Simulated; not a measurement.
# Dielectric response of CaF2 (110) films, part 3 of 3

Aim: the electronic and static ε of fluorite CaF2 (110) from films of several thicknesses in a field.

Plane-wave DFT, PBEsol, built-in PAW.

So far. Step 31 (Atoms held, 27 atoms, units 9, field -0.05 V/Å): The dipole is -0.0582 e·Å, and the gap on the mesh 5.473 eV.

## (32) Response with the atoms held, 27 atoms, units 9

This step: plane-wave DFT, PBEsol, built-in PAW; response to a field along the normal, atoms held.

Local field over the applied field, running mean. From the potentials at -0.05 and 0.05 V/Å; running mean over 1.93 Å, taken twice. Table of local field over applied field by z:

z (Å), local field over applied field and a bar from the least value:
```
        5      0.999 ##############################
        6      0.990 ##############################
        7      0.926 ##########################
        8      0.726 ################
        9      0.498 ####
       10      0.412 
       11      0.423 #
       12      0.436 #
       13      0.432 #
       14      0.430 #
       15      0.431 #
       16      0.432 #
       17      0.432 #
       18      0.432 #
       19      0.430 #
       20      0.430 #
       21      0.435 #
       22      0.432 #
       23      0.412 
       24      0.440 #
       25      0.615 ##########
       26      0.853 #######################
       27      0.974 #############################
       28      0.997 ##############################
       29      1.000 ##############################
```

The induced dipole is that of a conductor 9.99 Å thick.

## (33) Field on, atoms free, 27 atoms, units 9, field 0.05 V/Å

This step: plane-wave DFT, PBEsol, built-in PAW.

Input file input.yaml:

```yaml
crystal:
  lattice:
    - [3.86080303, 0.0, 0.0]
    - [0.0, 5.46, 0.0]
    - [0.0, 0.0, 33.4432121011]
  atoms:
    - { symbol: Ca, position: [0.5, 0.5, 0.2773714757] }
    - { symbol: F, position: [0.0, 0.7358242604, 0.2721329264] }
    - { symbol: F, position: [0.0, 0.2641757396, 0.2721329264] }
    - { symbol: Ca, position: [0.0, 0.0, 0.3265051441] }
    - { symbol: F, position: [0.5, 0.2478070866, 0.3298257553] }
    - { symbol: F, position: [0.5, 0.7521929134, 0.3298257553] }
    - { symbol: Ca, position: [0.5, 0.5, 0.3870751133] }
    - { symbol: F, position: [0.0, 0.7492108795, 0.3857985835] }
[... 15 atom lines left out ...]
    - { symbol: F, position: [0.5, 0.7521929164, 0.6701742462] }
    - { symbol: Ca, position: [0.5, 0.5, 0.7226285235] }
    - { symbol: F, position: [0.0, 0.7358242602, 0.7278670734] }
    - { symbol: F, position: [0.0, 0.2641757398, 0.7278670734] }
kpoints:
  mp_grid: { grid: [8, 6, 1] }
hamiltonian:
  xc: pbesol
scf:
  occupations: { method: fixed }
  convergence: { dr2_threshold: 1.0e-10 }
efield:
  axis: 3
  dipole_correction: true
  ramp_position: 0.97
  ramp_width: 0.06
  amplitude: 0.05
relax:
  f_tol: 0.0006
  max_steps: 70
output:
  write_potential: true
  write_density: true
  volumetric_format: npy
```

Started as:

```console
$ dft run input.yaml --threads 16 --pin off --max-ram 32768MiB --backend cpu --events-out ev --progress --plain --runs-dir out
```

It took 83 s on 16 threads of Arm Neoverse V1, shared host; peak memory 6.7 GiB; 22 min of CPU time.

The relaxation took 5 steps and lowered the energy by 8.1e-4 eV; the largest force on the free atoms ends at 4.8e-4 eV/Å.

The dipole is 0.0907 e·Å, and the gap on the mesh 5.727 eV.

## (34) Relaxing in the field, 27 atoms, units 9, field -0.05 V/Å

Changes to input.yaml since step 33:

```diff
@@ -45,3 +45,3 @@
   ramp_width: 0.06
-  amplitude: 0.05
+  amplitude: -0.05
 relax:
```

Wall time 76 s (16 threads); peak memory 6.7 GiB.

The relaxation took 5 steps and lowered the energy by 8.1e-4 eV; the largest force on the free atoms ends at 3.5e-4 eV/Å.

The dipole is -0.0907 e·Å, and the gap on the mesh 5.727 eV.

## (35) Response with the atoms relaxed, 27 atoms, units 9

This step: plane-wave DFT, PBEsol, built-in PAW; response to a field along the normal, atoms relaxed.

Local field over the applied field, running mean. From the potentials at -0.05 and 0.05 V/Å; running mean over 1.93 Å, taken twice. Table of local field over applied field by z:

```tsv
z (Å)	local field over applied field
5	0.999
6	0.990
7	0.876
8	0.579
9	0.215
10	0.00155
11	0.0722
12	0.181
13	0.136
14	0.107
15	0.124
16	0.127
17	0.129
18	0.136
19	0.110
20	0.100
21	0.167
22	0.165
23	0.0315
24	0.0550
25	0.386
26	0.781
27	0.968
28	0.997
29	1.000
```

The induced dipole is that of a conductor 15.57 Å thick.

## (36) Relaxing the film, 36 atoms, units 12

This step: plane-wave DFT, PBEsol, built-in PAW.

System of this step: CaF2 (110), 12 units. The cell holds 36 atoms: 12 Ca and 24 F. Cell: a = 3.861 Å, b = 5.460 Å, c = 39.234 Å, α = 90.0°, β = 90.0°, γ = 90.0°. It derives from CaF2 (fluorite CaF2). Vacuum lies along c.

Input file input.yaml:

```yaml
crystal:
  lattice:
    - [3.86080303, 0.0, 0.0]
    - [0.0, 5.46, 0.0]
    - [0.0, 0.0, 39.234416639]
  atoms:
    - { symbol: Ca, position: [0.5, 0.5, 0.2293904376] }
    - { symbol: F, position: [0.0, 0.75, 0.2293904376] }
    - { symbol: F, position: [0.0, 0.25, 0.2293904376] }
    - { symbol: Ca, position: [0.0, 0.0, 0.2785921762] }
    - { symbol: F, position: [0.5, 0.25, 0.2785921762] }
    - { symbol: F, position: [0.5, 0.75, 0.2785921762] }
    - { symbol: Ca, position: [0.5, 0.5, 0.3277939148] }
    - { symbol: F, position: [0.0, 0.75, 0.3277939148] }
[... 24 atom lines left out ...]
    - { symbol: F, position: [0.0, 0.25, 0.7214078238] }
    - { symbol: Ca, position: [0.0, 0.0, 0.7706095624] }
    - { symbol: F, position: [0.5, 0.25, 0.7706095624] }
    - { symbol: F, position: [0.5, 0.75, 0.7706095624] }
kpoints:
  mp_grid: { grid: [8, 6, 1] }
hamiltonian:
  xc: pbesol
scf:
  occupations: { method: fixed }
  convergence: { dr2_threshold: 1.0e-09 }
efield:
  axis: 3
  dipole_correction: true
  ramp_position: 0.97
  ramp_width: 0.06
relax:
  f_tol: 0.003
  max_steps: 100
output:
  write_potential: true
  write_density: true
  volumetric_format: npy
```

The job ended after 3.2 min (16 threads; peak memory 10 GiB; 51 min of CPU time).

Running mean over 1.93 Å of the planar mean; the ramp of the sawtooth is left out. Table of electron's electrostatic potential energy less the highest filled level by z:

```tsv
z (Å)	electron's electrostatic potential energy less the highest filled level (eV)
4	6.75
5	6.75
6	6.75
7	6.70
8	4.86
9	0.0761
10	-1.56
11	-0.927
12	-0.426
13	-0.539
14	-0.876
15	-0.651
16	-0.676
17	-0.632
18	-0.745
19	-0.642
20	-0.686
21	-0.691
22	-0.691
23	-0.639
24	-0.650
25	-0.841
26	-0.633
27	-0.410
28	-0.717
29	-1.63
30	-0.378
31	3.48
32	6.64
33	6.75
34	6.75
35	6.75
```

The relaxation took 6 steps and lowered the energy by 0.43 eV; the largest force on the free atoms ends at 9.2e-4 eV/Å.

The gap is 5.87 eV, with the valence edge 6.75 eV and the conduction edge 0.88 eV under the upper vacuum level.

## (37) The series together

Times are for 16 threads of Arm Neoverse V1, shared host. The runs compared:

```tsv
no.	units	gap by band count (eV)	ionisation energy, upper face (eV)	electron affinity, upper face (eV)	time	memory (GiB)
1	4	5.887	6.859	0.9713	25 s	2.5
2	5	5.788	6.704	0.9168	38 s	3.2
3	6	5.864	6.772	0.9077	57 s	4.0
4	7	5.849	6.743	0.8935	62 s	4.8
5	9	5.865	6.751	0.8860	1.7 min	6.8
6	12	5.869	6.752	0.8831	3.2 min	10
```

The valence density, planar mean (4) oscillates, so the rows of the table below give means over windows of 1.93 Å about each position, cut where the curve ends. Its maxima inside the range that stand out by 2 % of the span (Å: e/Å³): 9.1: 1.20, 11.0: 1.20, 12.8: 1.20, 14.7: 1.20. Its minima: 10.0: 0.201, 11.9: 0.129, 13.8: 0.201.

The runs together. Valence density, planar mean against z; means over each step:

```tsv
z (Å)	4 (e/Å³)	5 (e/Å³)	6 (e/Å³)	7 (e/Å³)	9 (e/Å³)	12 (e/Å³)
4.83	3.9e-6	4.1e-6	3.8e-6	3.7e-6	3.3e-6	3.0e-6
6.76	0.00200	0.00195	0.00189	0.00181	0.00161	0.00144
8.69	0.535	0.532	0.532	0.526	0.521	0.509
10.62	0.614	0.615	0.613	0.615	0.617	0.620
12.55	0.586	0.590	0.590	0.590	0.590	0.591
14.48	0.601	0.594	0.595	0.595	0.596	0.596
16.41	0.0224	0.597	0.589	0.594	0.593	0.594
18.34	2.8e-5	0.0223	0.600	0.591	0.593	0.596
20.27	0	2.9e-5	0.0210	0.597	0.594	0.592
22.20	0	0	2.8e-5	0.0202	0.591	0.593
```

## (38) Single point on the relaxed film, 36 atoms, units 12

Input file input.yaml:

```yaml
crystal:
  lattice:
    - [3.86080303, 0.0, 0.0]
    - [0.0, 5.46, 0.0]
    - [0.0, 0.0, 39.234416639]
  atoms:
    - { symbol: Ca, position: [0.5, 0.5, 0.2373772894] }
    - { symbol: F, position: [0.0, 0.7358271289, 0.2329023944] }
    - { symbol: F, position: [0.0, 0.2641728711, 0.2329023944] }
    - { symbol: Ca, position: [0.0, 0.0, 0.2792400778] }
    - { symbol: F, position: [0.5, 0.2478100375, 0.2820877635] }
    - { symbol: F, position: [0.5, 0.7521899625, 0.2820877635] }
    - { symbol: Ca, position: [0.5, 0.5, 0.3309221786] }
    - { symbol: F, position: [0.0, 0.7492002584, 0.3297900598] }
[... 24 atom lines left out ...]
    - { symbol: F, position: [0.0, 0.2521899613, 0.7179122371] }
    - { symbol: Ca, position: [0.0, 0.0, 0.7626227122] }
    - { symbol: F, position: [0.5, 0.2358271289, 0.7670976069] }
    - { symbol: F, position: [0.5, 0.7641728711, 0.7670976069] }
kpoints:
  mp_grid: { grid: [8, 6, 1] }
hamiltonian:
  xc: pbesol
scf:
  occupations: { method: fixed }
  convergence: { dr2_threshold: 1.0e-09 }
efield:
  axis: 3
  dipole_correction: true
  ramp_position: 0.97
  ramp_width: 0.06
output:
  eigenvalues: true
  dos: { projected: true, e_range: [-7, 7] }
  write_potential: true
  write_density: true
  volumetric_format: npy
checkpoint:
  write: end12.run
  compress: false
  write_wavefunctions: false
```

Elapsed: 54 s, on 16 threads; peak memory 10 GiB; 14 min of CPU time.

Running mean over 1.93 Å of the planar mean; the ramp of the sawtooth is left out. Table of electron's electrostatic potential energy less the highest filled level by z:

```tsv
z (Å)	electron's electrostatic potential energy less the highest filled level (eV)
4	6.75
5	6.75
6	6.75
7	6.70
8	4.86
9	0.0761
10	-1.56
11	-0.926
12	-0.426
13	-0.539
14	-0.876
15	-0.651
16	-0.676
17	-0.632
18	-0.745
19	-0.642
20	-0.686
21	-0.691
22	-0.691
23	-0.639
24	-0.650
25	-0.841
26	-0.633
27	-0.410
28	-0.717
29	-1.63
30	-0.378
31	3.48
32	6.64
33	6.75
34	6.75
35	6.75
```

The gap is 5.87 eV, with the valence edge 6.75 eV and the conduction edge 0.89 eV under the upper vacuum level.

## (39) Single point, 36 atoms, units 12, field 0.05 V/Å

Changes to input.yaml since step 38:

```diff
@@ -48,3 +48,3 @@
   occupations: { method: fixed }
-  convergence: { dr2_threshold: 1.0e-09 }
+  convergence: { dr2_threshold: 1.0e-10 }
 efield:
@@ -54,5 +54,4 @@
   ramp_width: 0.06
+  amplitude: 0.05
 output:
-  eigenvalues: true
-  dos: { projected: true, e_range: [-7, 7] }
   write_potential: true
@@ -60,5 +59 @@
   volumetric_format: npy
-checkpoint:
-  write: end12.run
-  compress: false
-  write_wavefunctions: false
```

Elapsed: 60 s, on 16 threads; peak memory 10 GiB.

The dipole is 0.0771 e·Å, and the gap on the mesh 5.350 eV.

## (40) Single point, 36 atoms, units 12, field -0.05 V/Å

Changes to input.yaml since step 39:

```diff
@@ -54,3 +54,3 @@
   ramp_width: 0.06
-  amplitude: 0.05
+  amplitude: -0.05
 output:
```

Wall time 60 s (16 threads); peak memory 10 GiB; 16 min of CPU time.

The dipole is -0.0771 e·Å, and the gap on the mesh 5.350 eV.

## (41) Response with the atoms held, 36 atoms, units 12

This step: plane-wave DFT, PBEsol, built-in PAW; response to a field along the normal, atoms held.

Local field over the applied field, running mean. From the potentials at -0.05 and 0.05 V/Å; running mean over 1.93 Å, taken twice. Local field over applied field against z:

```tsv
z (Å)	local field over applied field
5	0.999
6	0.991
7	0.930
8	0.735
9	0.504
10	0.412
11	0.422
12	0.436
13	0.432
14	0.429
15	0.431
16	0.432
17	0.431
18	0.431
19	0.431
20	0.432
21	0.431
22	0.431
23	0.432
24	0.432
25	0.430
26	0.431
27	0.436
28	0.427
29	0.411
30	0.468
31	0.676
32	0.897
33	0.985
34	0.999
```

The induced dipole is that of a conductor 13.24 Å thick.

## (42) Electronic ε from the series

This step: plane-wave DFT, PBEsol, built-in PAW; permittivity from the thickness series, atoms held.

Each added layer adds t(1 − 1/ε) to the dipole term, so the slope against thickness gives ε without a choice of where the film ends.

Numbers from this step:

```yaml
slope: 0.5692
intercept_of_the_fit: 1.310 Å
eps_of_the_interior: 2.321
```

The equivalent conductor thickness by distance between the outer atoms:

```tsv
distance between the outer atoms (Å)	equivalent conductor thickness (Å)
5.73	4.56
7.62	5.66
9.53	6.73
11.43	7.82
15.24	9.98
20.96	13.2
```

By hand, from the thinnest and the thickest film: slope = (13.237 − 4.558) / (20.959 − 5.728) = 0.570, so ε = 1/(1 − 0.570) = 2.32.

## (43) Static ε from the series

This step: plane-wave DFT, PBEsol, built-in PAW; permittivity from the thickness series, atoms relaxed.

The same fit for the relaxed films. The nearer its slope lies to 1, the more ε hangs on small errors.

This step gave:

```yaml
slope: 0.8855
intercept_of_the_fit: 2.081 Å
eps_of_the_interior: 8.736
```

The equivalent conductor thickness by distance between the outer atoms:

```tsv
distance between the outer atoms (Å)	equivalent conductor thickness (Å)
5.73	7.14
9.53	10.5
15.24	15.6
```

By hand, from the thinnest and the thickest film: slope = (15.568 − 7.139) / (15.241 − 5.728) = 0.886, so ε = 1/(1 − 0.886) = 8.78. One nm of such a film has the capacitance of 3.9/8.78 = 0.44 nm of SiO₂ (its equivalent oxide thickness).

## (44) Varying the input

This step: plane-wave DFT, PBEsol, built-in PAW.

System of this step: CaF2 (110), 4 units. The cell holds 12 atoms: 4 Ca and 8 F. Its edges and angles: a = 3.861 Å, b = 5.460 Å, c = 23.791 Å, α = 90.0°, β = 90.0°, γ = 90.0°. It derives from CaF2 (fluorite CaF2). Vacuum lies along c.

An input spoilt on purpose, to show how the run answers: it repeats the earlier run at 0.05 V/Å, 4 units with scf.occupations from method: fixed to method: methfessel_paxton, width: 1.0, and scf.max_iter set to 80.

Input file input.yaml:

```yaml
crystal:
  lattice:
    - [3.86080303, 0.0, 0.0]
    - [0.0, 5.46, 0.0]
    - [0.0, 0.0, 23.7912045379]
  atoms:
    - { symbol: Ca, position: [0.5, 0.5, 0.3880520953] }
    - { symbol: F, position: [0.0, 0.735608903, 0.3796102205] }
    - { symbol: F, position: [0.0, 0.264391097, 0.3796102205] }
    - { symbol: Ca, position: [0.0, 0.0, 0.454728959] }
    - { symbol: F, position: [0.5, 0.2474201059, 0.4614363869] }
    - { symbol: F, position: [0.5, 0.7525798941, 0.4614363869] }
    - { symbol: Ca, position: [0.5, 0.5, 0.5452710462] }
    - { symbol: F, position: [0.0, 0.7474201173, 0.5385636067] }
    - { symbol: F, position: [0.0, 0.2525798827, 0.5385636067] }
    - { symbol: Ca, position: [0.0, 0.0, 0.6119479079] }
    - { symbol: F, position: [0.5, 0.2356089036, 0.6203897816] }
    - { symbol: F, position: [0.5, 0.7643910964, 0.6203897816] }
kpoints:
  mp_grid: { grid: [8, 6, 1] }
hamiltonian:
  xc: pbesol
scf:
  occupations: { method: methfessel_paxton, width: 1.0 }
  convergence: { dr2_threshold: 1.0e-10 }
  max_iter: 80
efield:
  axis: 3
  dipole_correction: true
  ramp_position: 0.97
  ramp_width: 0.06
  amplitude: 0.05
output:
  write_potential: true
  write_density: true
  volumetric_format: npy
```

It took 8.9 s on 16 threads; peak memory 3 GiB; 2.2 min of CPU time.

```tsv
quantity	this run	earlier run	difference
dipole along the normal (e·Å)	0.02640	0.02655	-1.5e-4
```

It moves by -0.000152 e·Å.

The fault (a smearing of electronvolts) shows in the results, which are not taken further.

## (45) A changed input: basis.ecutrho_ratio = 4

Another changed input: it repeats the earlier run at 0.05 V/Å, 4 units with basis.ecutrho_ratio to 4.

Changes to input.yaml since step 44:

```diff
@@ -23,5 +23,4 @@
 scf:
-  occupations: { method: methfessel_paxton, width: 1.0 }
+  occupations: { method: fixed }
   convergence: { dr2_threshold: 1.0e-10 }
-  max_iter: 80
 efield:
@@ -36 +35,3 @@
   volumetric_format: npy
+basis:
+  ecutrho_ratio: 4
```

Elapsed: 7.3 s, on 16 threads; peak memory 2.5 GiB; 1.8 min of CPU time.

Numbers from this step:

```
gap on the k-mesh       : 5.762 eV
dipole along the normal : 0.02655 e·Å
```

```tsv
quantity	this run	earlier run	difference
dipole along the normal (e·Å)	0.02655	0.02655	0
gap on the k-mesh (eV)	5.762	5.762	0
```

Nothing in the table moves by 0.01 in its unit (for the dipole 0.5 % and 5e-5 e·Å).

## (46) Results

- electronic ε from the thickness series: 2.32
- static ε from the thickness series: 8.74
- local electronic ε, middle of 12 units: 2.32

What this shows: The films give an electronic ε of 2.32 and a static ε of 8.74. The slope of the series and the field inside the thickest film give 2.32 and 2.32, in agreement. Ions raise ε from 2.32 to 8.74. The in-plane lattice constants are held at typed bulk values. Semilocal functionals tend to overestimate the electronic ε a little.

[Logs are printed without paths, hosts, clocks, repeated set-up lines and the standing remarks that a program may print on its own settings, such as how far it seeks lower states.]

[Hosts, paths, dates, database ids (printed as entryN), source tags and the programs' standing remarks are cut or masked in the printed files.]

[Maps of the electrostatic potential energy from the program leave out the sawtooth potential of an applied field or a dipole correction, so their vacuum need not be flat; planar profiles and work functions include it.]
